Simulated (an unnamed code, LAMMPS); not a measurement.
# A frame of amorphous polyisobutylene (as short chains C22H46) from 460 K (136 atoms) under strain, part 2 of 3

How stiff is a frame of amorphous polyisobutylene (as short chains C22H46) from 460 K (136 atoms), and how do its levels respond to strain?

unnamed code; Kohn-Sham DFT, LDA, PAW (set soft_2), plane waves.

The cell: 44 C and 92 H. The network of contacts between molecules at the start is that of the classical potential that made the cell. Only the Γ point is sampled.

So far. Step 2 (Single point at the start): The r.m.s. force at the start is 0.90 eV/Å. Step 3 (Cell and atoms relaxed): The relaxation converged after 37 steps, with a largest force component of 0.029 eV/Å.

## 4. Single point at the relaxed geometry

One more single point at the end of the walk gives the fuller output and checks the residual forces.

The input, input.yaml:

```yaml
crystal:
  lattice:
    - [10.23496, -0.28964, -0.30185]
    - [-0.28964, 10.30352, 0.06978]
    - [-0.30185, 0.06978, 10.23267]
  atoms:
    - { symbol: C, position: [0.78476, 0.66019, 0.96458] }
    - { symbol: C, position: [0.91509, 0.73605, 0.97441] }
    - { symbol: C, position: [0.98951, 0.73387, 0.1084] }
    - { symbol: C, position: [0.9035, 0.78745, 0.20882] }
    - { symbol: C, position: [0.11046, 0.82482, 0.10344] }
    - { symbol: C, position: [0.02034, 0.59723, 0.15705] }
    [... 124 atom lines left out ...]
    - { symbol: H, position: [0.79616, 0.72678, 0.64646] }
    - { symbol: H, position: [0.76678, 0.65896, 0.48713] }
    - { symbol: H, position: [0.84288, 0.8179, 0.5054] }
    - { symbol: H, position: [0.67021, 0.91951, 0.70932] }
    - { symbol: H, position: [0.56287, 0.99408, 0.59117] }
    - { symbol: H, position: [0.73272, 0.99399, 0.56603] }
kpoints:
  mp_grid: { grid: [1, 1, 1] }
hamiltonian:
  xc: lda
scf:
  occupations: { method: fixed }
output:
  forces: true
  stress: true
  populations: true
  dos:
    method: { smearing: { sigma: 0.15 } }
    de: 0.1
    projected: { site_lists: { C: [C], H: [H] } }
  eigenvalues: true
  write_density: true
  write_potential: true
  volumetric_format: npy
```

On the command line:

```sh
$ dft run input.yaml --threads 4 --pin off --max-ram 8192MiB --backend cpu --events-out ev --progress --plain --runs-dir out
```

Numbers of over 12 decimals in the logs are rounded to 6 here.

Log:

```text
[...]
Crystal: 136 atoms, lattice volume = 1077.263 Å³
Basis set: ecut = 420 eV, 21041 PW (Γ)
Bands: 270, of which v1, the nominal top of the filled ones, is band 134 counted from 1 (133 counted from 0)
Symmetry: 1 space group operations
[...]
k-points: 1
[...]
SCF iter   1: F=—  HF=-12145.739722 eV  |F-HF|=—  |Δ(HF+E_count)|=         —  Δρ=9.33e-3  dr2=6.13e-1  ethr=1.77e-3  ⟨swp⟩=4.0  Hψ=918  notcnv=0  defer=131
[...]
SCF iter   9: F=-12145.546346 eV  HF=-12145.546346 eV  |F-HF|=7.96e-9  |Δ(HF+E_count)|=   7.09e-8  Δρ=8.60e-7  dr2=1.20e-8  ethr=3.73e-11  ⟨swp⟩=8.0  Hψ=1144  notcnv=0
SCF 1 converged in 9 iterations: F = -12145.546346 eV  dr2 = 1.20e-8
[...]
SCF converged after 9 iterations
Free energy (F): -12145.546346 eV
[...]
Internal energy: -12145.546346 eV  (E = F + TS)
E sigma→0 (E₀):  -12145.546346 eV
Fermi energy:    -1.308408 eV
[...]
--- Forces (eV/Å), atoms counted from 1 ---
  atom   1  C     -0.01257411    -0.00192698    -0.00503416
  atom   2  C      0.00281598    -0.00516934     0.00208946
  atom   3  C     -0.00313435     0.01872603    -0.00384735
  atom   4  C     -0.00173035    -0.00850618     0.02201890
  atom   5  C      0.00539964    -0.00780176     0.00644063
  atom   6  C      0.00144094     0.00182215     0.00511937
  atom   7  C      0.00848781     0.00380700     0.00018500
  atom   8  C     -0.00991946     0.00011951     0.00600283
  atom   9  C      0.00194582     0.01579972     0.01668622
  atom  10  C     -0.00438034    -0.00681384    -0.00290026
  atom  11  C     -0.00129419     0.00410915     0.00824128
  atom  12  C      0.01628954     0.00548755    -0.01460121
  atom  13  C      0.00334740     0.00183028     0.00038158
  atom  14  C      0.00755097    -0.00670765     0.00088672
[...]
atom 135  H      0.00548120    -0.00142969    -0.00029462
  atom 136  H     -0.00482379    -0.00547290     0.00553392
  max |Σ_I F_I| component: 1.19e-5 eV/Å
--- Stress (GPa, compression-positive) ---
       -0.013896      -0.012600      -0.006660
       -0.012600      -0.008426       0.017013
       -0.006660       0.017013      -0.012183
  P = ⅓ Tr σ = -0.0115 GPa (-0.115 kbar)
--- Band table (eV) ---
[...]
--- Löwdin populations: 136 sites ---
  site symbol       q [e]
     0      C      4.4703
     1      C      4.2784
     2      C      3.9111
[...]
135      H      0.8328
  spilling = 0.008081 (of n_electrons = 268.000000)
```

Elapsed: 8.9 s, on 4 threads of Intel Xeon Platinum 8259CL at 2.50GHz (Skylake/Cascade Lake), shared host; peak memory 1.1 GiB.

Numbers from this run:

```yaml
free_energy: -12145.5463 eV
free_energy_per_atom: -89.3055 eV/atom
scf_cycles: 9
pressure: -0.0115 GPa
r_m_s_force_component: 0.00502 eV/Å
longest_force: 0.03389 eV/Å
fermi_energy: -1.308 eV
spacing_of_highest_filled_and_lowest_empty_level: 5.143 eV
spilling_of_the_projection: 0.008081
```

## 5. Volume -3 %

The relaxed cell is scaled evenly and the atoms are relaxed again; the stress at the end gives one point of P(V).

input.yaml, the sections that differ from step 4:

```yaml
crystal:
  lattice:
    - [10.13157, -0.28671, -0.2988]
    - [-0.28671, 10.19944, 0.06908]
    - [-0.2988, 0.06908, 10.1293]
  atoms:
    [... the 136 atom lines of step 4 ...]
output:
  forces: true
  eigenvalues: true
  stress: true
relax:
  f_tol: 0.05
  max_steps: 70
# kpoints, hamiltonian, scf: as in step 4
```

Log:

```text
Warning: output.stress: scf.convergence.dr2_threshold = 1e-7 eV (the SCF's general default) is looser than the 1.08e-8 eV advised for a printed stress (1e-10 eV for each atom of the cell: 136, of which 108 are counted). What an SCF threshold leaves in a stress goes as its square root, and in the free energy as the threshold itself, and one threshold admits the most on a small cell: [...]
[...]
Crystal: 136 atoms, lattice volume = 1044.945 Å³
Basis set: ecut = 420 eV, 20391 PW (Γ)
Bands: 270, of which v1, the nominal top of the filled ones, is band 134 counted from 1 (133 counted from 0)
Symmetry: 1 space group operations
[...]
k-points: 1
[...]
SCF iter   1: F=—  HF=-12145.395167 eV  |F-HF|=—  |Δ(HF+E_count)|=         —  Δρ=9.70e-3  dr2=6.40e-1  ethr=1.77e-3  ⟨swp⟩=4.0  Hψ=919  notcnv=0  defer=133
[...]
SCF iter   6: F=-12145.191352 eV  HF=-12145.191341 eV  |F-HF|=1.11e-5  |Δ(HF+E_count)|=   3.59e-5  Δρ=1.82e-5  dr2=7.81e-6  ethr=2.33e-8  ⟨swp⟩=16.0  Hψ=1961  notcnv=0
SCF 1 converged in 6 iterations: F = -12145.191352 eV  dr2 = 7.81e-6
[...]
relax step   1: F+E_penalty+E_count = -12145.19135203 eV  Δ(F+E_penalty+E_count) = +0.000e0 eV  max|allowed force component| = 3.563e-1 eV/Å  Δτ_max = 0.0000 Å  (6 SCF iters, dr2 threshold 6.25e-5 eV, accepted)
[...]
relax step   2: F+E_penalty+E_count = -12145.48418138 eV  Δ(F+E_penalty+E_count) = -2.928e-1 eV  max|allowed force component| = 1.222e-1 eV/Å  Δτ_max = 0.0448 Å  (6 SCF iters, dr2 threshold 7.93e-6 eV, accepted)
[...]
relax step   3: F+E_penalty+E_count = -12145.51056308 eV  Δ(F+E_penalty+E_count) = -2.638e-2 eV  max|allowed force component| = 9.090e-2 eV/Å  Δτ_max = 0.0700 Å  (8 SCF iters, accepted)
[...]
relax step   4: F+E_penalty+E_count = -12145.52500644 eV  Δ(F+E_penalty+E_count) = -1.444e-2 eV  max|allowed force component| = 4.355e-2 eV/Å  Δτ_max = 0.0456 Å  (7 SCF iters, accepted)
SCF converged after 7 iterations
Free energy (F): -12145.525006 eV
[...]
Internal energy: -12145.525006 eV  (E = F + TS)
E sigma→0 (E₀):  -12145.525006 eV
Fermi energy:    -1.123414 eV
[...]
--- Forces (eV/Å), atoms counted from 1 ---
  atom   1  C      0.01174963    -0.00093162     0.00452283
  atom   2  C     -0.00032274    -0.01036123     0.01432846
  atom   3  C     -0.00970797     0.00180971    -0.00383725
  atom   4  C      0.00059801    -0.01324739    -0.00942268
  atom   5  C     -0.00353481    -0.01743668    -0.00441239
  atom   6  C      0.00784822     0.00288059    -0.00879559
  atom   7  C      0.00301721    -0.00464046    -0.00041435
  atom   8  C      0.00910959     0.01476472     0.00242756
  atom   9  C     -0.01118915    -0.01632750    -0.00779546
  atom  10  C     -0.01981426     0.00517524     0.01323009
  atom  11  C      0.00954477     0.00422175     0.01386497
  atom  12  C     -0.00305916    -0.01014328     0.00951579
  atom  13  C     -0.00839108     0.01356377     0.00464507
  atom  14  C     -0.00941892    -0.04355359    -0.01200987
[...]
atom 135  H     -0.00282141     0.00852978     0.00017944
  atom 136  H     -0.00455542     0.00492970     0.00596535
  max |Σ_I F_I| component: 1.48e-4 eV/Å
--- Stress (GPa, compression-positive) ---
        0.189045      -0.051866       0.001685
       -0.051866       0.296527       0.079015
        0.001685       0.079015       0.242844
  P = ⅓ Tr σ = 0.2428 GPa (2.428 kbar)
--- Band table (eV) ---
[...]
--- Relaxed structure (4 steps of the walk, 4 accepted, 0 SCFs on fresh bases) ---
  F+E_penalty+E_count = -12145.52500644 eV   max|allowed force component| = 4.355e-2 eV/Å
  atoms:
    - { symbol: C, position: [0.781936, 0.661315, 0.964141] }
    - { symbol: C, position: [0.914168, 0.736888, 0.973035] }
    - { symbol: C, position: [0.989282, 0.735376, 0.108388] }
    - { symbol: C, position: [0.901753, 0.789104, 0.209346] }
[...]
- { symbol: H, position: [0.735603, 0.993901, 0.568612] }
```

It took 24 s on 4 threads; peak memory 1.1 GiB; 87 s of CPU time.

The program notes that the SCF threshold is loose for the stress.

The relaxation converged after 4 steps, 0.334 eV below its start, with a largest force component of 0.044 eV/Å.

Volume -3 %: the energy stands 0.0213 eV above that of the reference, at a pressure of 0.243 GPa.

## 6. Volume +3 %

The relaxed cell is scaled to another volume.

input.yaml, the sections that differ from step 5:

```yaml
crystal:
  lattice:
    - [10.3363, -0.29251, -0.30484]
    - [-0.29251, 10.40554, 0.07047]
    - [-0.30484, 0.07047, 10.33399]
  atoms:
    [... the 136 atom lines of step 4 ...]
# kpoints, hamiltonian, scf, output, relax: as in step 5
```

Log:

```text
[...]
Crystal: 136 atoms, lattice volume = 1109.580 Å³
Basis set: ecut = 420 eV, 21697 PW (Γ)
Bands: 270, of which v1, the nominal top of the filled ones, is band 134 counted from 1 (133 counted from 0)
Symmetry: 1 space group operations
[...]
k-points: 1
[...]
SCF iter   1: F=—  HF=-12145.407289 eV  |F-HF|=—  |Δ(HF+E_count)|=         —  Δρ=9.01e-3  dr2=5.89e-1  ethr=1.77e-3  ⟨swp⟩=4.0  Hψ=918  notcnv=0  defer=131
[...]
SCF iter   5: F=—  HF=-12145.222296 eV  |F-HF|=—  |Δ(HF+E_count)|=   3.72e-4  Δρ=7.16e-5  dr2=8.88e-5  ethr=2.00e-7  ⟨swp⟩=2.0  Hψ=249  notcnv=0  defer=134
SCF iter   6: F=-12145.222352 eV  HF=-12145.222339 eV  |F-HF|=1.32e-5  |Δ(HF+E_count)|=   4.29e-5  Δρ=1.85e-5  dr2=8.53e-6  ethr=2.33e-8  ⟨swp⟩=16.0  Hψ=1864  notcnv=0
SCF 1 converged in 6 iterations: F = -12145.222352 eV  dr2 = 8.53e-6
[...]
relax step   1: F+E_penalty+E_count = -12145.22235171 eV  Δ(F+E_penalty+E_count) = +0.000e0 eV  max|allowed force component| = 3.327e-1 eV/Å  Δτ_max = 0.0000 Å  (6 SCF iters, dr2 threshold 6.25e-5 eV, accepted)
[...]
relax step   2: F+E_penalty+E_count = -12145.49753442 eV  Δ(F+E_penalty+E_count) = -2.752e-1 eV  max|allowed force component| = 1.173e-1 eV/Å  Δτ_max = 0.0385 Å  (6 SCF iters, dr2 threshold 6.92e-6 eV, accepted)
[...]
relax step   3: F+E_penalty+E_count = -12145.52297297 eV  Δ(F+E_penalty+E_count) = -2.544e-2 eV  max|allowed force component| = 5.033e-2 eV/Å  Δτ_max = 0.0468 Å  (8 SCF iters, accepted)
[...]
relax step   4: F+E_penalty+E_count = -12145.53208911 eV  Δ(F+E_penalty+E_count) = -9.116e-3 eV  max|allowed force component| = 2.345e-2 eV/Å  Δτ_max = 0.0388 Å  (7 SCF iters, accepted)
SCF converged after 7 iterations
Free energy (F): -12145.532089 eV
[...]
Internal energy: -12145.532089 eV  (E = F + TS)
E sigma→0 (E₀):  -12145.532089 eV
Fermi energy:    -1.484601 eV
[...]
Σ components = -12145.532089   (vs F -12145.532089, Δ=0.00e0)
--- Forces (eV/Å), atoms counted from 1 ---
  atom   1  C     -0.00686322     0.00530719    -0.00660760
  atom   2  C     -0.00208521     0.01095586    -0.00757046
  atom   3  C      0.00678620     0.00265772    -0.00050074
  atom   4  C     -0.00269309     0.01522632     0.00029335
[...]
atom 136  H      0.00548411     0.00077922     0.00070140
  max |Σ_I F_I| component: 5.98e-5 eV/Å
--- Stress (GPa, compression-positive) ---
       -0.173058      -0.012086      -0.011977
       -0.012086      -0.175109       0.003642
       -0.011977       0.003642      -0.223762
  P = ⅓ Tr σ = -0.1906 GPa (-1.906 kbar)
--- Band table (eV) ---
[...]
--- Relaxed structure (4 steps of the walk, 4 accepted, 0 SCFs on fresh bases) ---
  F+E_penalty+E_count = -12145.53208911 eV   max|allowed force component| = 2.345e-2 eV/Å
  atoms:
    - { symbol: C, position: [0.788043, 0.662116, 0.964374] }
    - { symbol: C, position: [0.917243, 0.736839, 0.976427] }
    - { symbol: C, position: [0.989975, 0.732813, 0.109511] }
    - { symbol: C, position: [0.904493, 0.785081, 0.209114] }
[...]
- { symbol: H, position: [0.730757, 0.992649, 0.566752] }
```

It took 26 s on 4 threads; peak memory 1.2 GiB.

The relaxation converged after 4 steps, 0.310 eV below its start, with a largest force component of 0.023 eV/Å.

Volume +3 %: the energy stands 0.0143 eV above that of the reference, at a pressure of -0.191 GPa.

## 7. Volume -6 %

The relaxed cell is scaled to another volume.

Input and log are left out; they have the form of those shown for this kind of step.

Elapsed: 29 s, on 4 threads of Intel Xeon Platinum 8259CL at 2.50GHz (Skylake/Cascade Lake), shared host; peak memory 1.1 GiB.

The relaxation converged after 5 steps, 1.39 eV below its start, with a largest force component of 0.012 eV/Å.

Volume -6 %: the energy stands 0.0926 eV above that of the reference, at a pressure of 0.566 GPa.

## 8. Volume +6 %

The relaxed cell is scaled to another volume.

Input and log are left out; they have the form of those shown for this kind of step.

Elapsed: 27 s, on 4 threads of Intel Xeon Platinum 8259CL at 2.50GHz (Skylake/Cascade Lake), shared host; peak memory 1.2 GiB; 98 s of CPU time.

The relaxation converged after 4 steps, 1.19 eV below its start, with a largest force component of 0.041 eV/Å.

Volume +6 %: the energy stands 0.0674 eV above that of the reference, at a pressure of -0.320 GPa.

## 9. Volume -10 %

The relaxed cell is scaled to another volume.

input.yaml, the sections that differ from step 6:

```yaml
crystal:
  lattice:
    - [9.88175, -0.27964, -0.29143]
    - [-0.27964, 9.94794, 0.06737]
    - [-0.29143, 0.06737, 9.87953]
  atoms:
    [... the 136 atom lines of step 4 ...]
# kpoints, hamiltonian, scf, output, relax: as in step 6
```

Log:

```text
[...]
Crystal: 136 atoms, lattice volume = 969.537 Å³
Basis set: ecut = 420 eV, 18957 PW (Γ)
Bands: 270, of which v1, the nominal top of the filled ones, is band 134 counted from 1 (133 counted from 0)
Symmetry: 1 space group operations
[...]
k-points: 1
[...]
SCF iter   1: F=—  HF=-12141.393718 eV  |F-HF|=—  |Δ(HF+E_count)|=         —  Δρ=1.08e-2  dr2=7.25e-1  ethr=1.77e-3  ⟨swp⟩=4.0  Hψ=924  notcnv=0  defer=133
[...]
SCF iter   5: F=—  HF=-12141.157300 eV  |F-HF|=—  |Δ(HF+E_count)|=   3.34e-4  Δρ=6.10e-5  dr2=5.86e-5  ethr=1.98e-7  ⟨swp⟩=3.0  Hψ=277  notcnv=0  defer=134
SCF iter   6: F=-12141.157340 eV  HF=-12141.157332 eV  |F-HF|=8.25e-6  |Δ(HF+E_count)|=   3.26e-5  Δρ=1.81e-5  dr2=7.30e-6  ethr=2.19e-8  ⟨swp⟩=16.0  Hψ=1883  notcnv=0
SCF 1 converged in 6 iterations: F = -12141.157340 eV  dr2 = 7.30e-6
[...]
relax step   1: F+E_penalty+E_count = -12141.15734042 eV  Δ(F+E_penalty+E_count) = +0.000e0 eV  max|allowed force component| = 1.315e0 eV/Å  Δτ_max = 0.0000 Å  (6 SCF iters, dr2 threshold 6.25e-5 eV, accepted)
[...]
relax step   2: F+E_penalty+E_count = -12144.73130882 eV  Δ(F+E_penalty+E_count) = -3.574e0 eV  max|allowed force component| = 4.384e-1 eV/Å  Δτ_max = 0.1353 Å  (6 SCF iters, dr2 threshold 1.00e-4 eV, accepted)
[...]
relax step   3: F+E_penalty+E_count = -12145.10584118 eV  Δ(F+E_penalty+E_count) = -3.745e-1 eV  max|allowed force component| = 2.490e-1 eV/Å  Δτ_max = 0.1945 Å  (6 SCF iters, dr2 threshold 1.20e-5 eV, accepted)
relax step   4: F+E_penalty+E_count = -12145.22158611 eV  Δ(F+E_penalty+E_count) = -1.157e-1 eV  max|allowed force component| = 1.312e-1 eV/Å  Δτ_max = 0.1133 Å  (6 SCF iters, dr2 threshold 6.89e-6 eV, accepted)
relax step   5: F+E_penalty+E_count = -12145.23786917 eV  Δ(F+E_penalty+E_count) = -1.628e-2 eV  max|allowed force component| = 2.013e-2 eV/Å  Δτ_max = 0.0739 Å  (6 SCF iters, dr2 threshold 4.77e-6 eV, accepted)
relax step   6: F+E_penalty+E_count = -12145.23786943 eV  Δ(F+E_penalty+E_count) = -2.633e-7 eV  max|allowed force component| = 2.006e-2 eV/Å  Δτ_max = 0.0000 Å  (3 SCF iters, accepted)
relax step   7: F+E_penalty+E_count = -12145.24399355 eV  Δ(F+E_penalty+E_count) = -6.124e-3 eV  max|allowed force component| = 4.620e-2 eV/Å  Δτ_max = 0.0596 Å  (7 SCF iters, accepted)
[...]
relax step   8: F+E_penalty+E_count = -12145.24735938 eV  Δ(F+E_penalty+E_count) = -3.366e-3 eV  max|allowed force component| = 4.341e-2 eV/Å  Δτ_max = 0.0632 Å  (7 SCF iters, accepted)
SCF converged after 7 iterations
Free energy (F): -12145.247359 eV
[...]
Internal energy: -12145.247359 eV  (E = F + TS)
E sigma→0 (E₀):  -12145.247359 eV
Fermi energy:    -0.641455 eV
[...]
Σ components = -12145.247359   (vs F -12145.247359, Δ=0.00e0)
--- Forces (eV/Å), atoms counted from 1 ---
  atom   1  C     -0.01264827    -0.00044517     0.01057350
  atom   2  C      0.00137234     0.01243512    -0.02222555
  atom   3  C      0.00374527    -0.00146057     0.00070799
  atom   4  C     -0.00878735     0.00776892     0.01258210
[...]
atom 136  H      0.00008795    -0.00488832    -0.00189588
  max |Σ_I F_I| component: 1.02e-4 eV/Å
--- Stress (GPa, compression-positive) ---
        0.905944      -0.149520       0.018428
       -0.149520       1.152872       0.253329
        0.018428       0.253329       1.152068
  P = ⅓ Tr σ = 1.0703 GPa (10.703 kbar)
--- Band table (eV) ---
[...]
--- Relaxed structure (8 steps of the walk, 8 accepted, 0 SCFs on fresh bases) ---
  F+E_penalty+E_count = -12145.24735938 eV   max|allowed force component| = 4.341e-2 eV/Å
  atoms:
    - { symbol: C, position: [0.765193, 0.656951, 0.969618] }
    - { symbol: C, position: [0.903401, 0.728413, 0.965980] }
    - { symbol: C, position: [0.985267, 0.735380, 0.102125] }
    - { symbol: C, position: [0.897499, 0.794605, 0.204541] }
[...]
- { symbol: H, position: [0.744741, 0.993921, 0.571445] }
```

It took 43 s on 4 threads; peak memory 1.1 GiB.

The relaxation converged after 8 steps, 4.09 eV below its start, with a largest force component of 0.043 eV/Å.

Volume -10 %: the energy stands 0.299 eV above that of the reference, at a pressure of 1.07 GPa.

[end of part 2 of 3]

[Logs are printed without paths, hosts, clocks, repeated set-up lines and the standing remarks that a program may print on its own settings, such as how far it seeks lower states.]

[Hosts, paths, dates, database ids (printed as entryN), source tags and the programs' standing remarks are cut or masked in the printed files.]
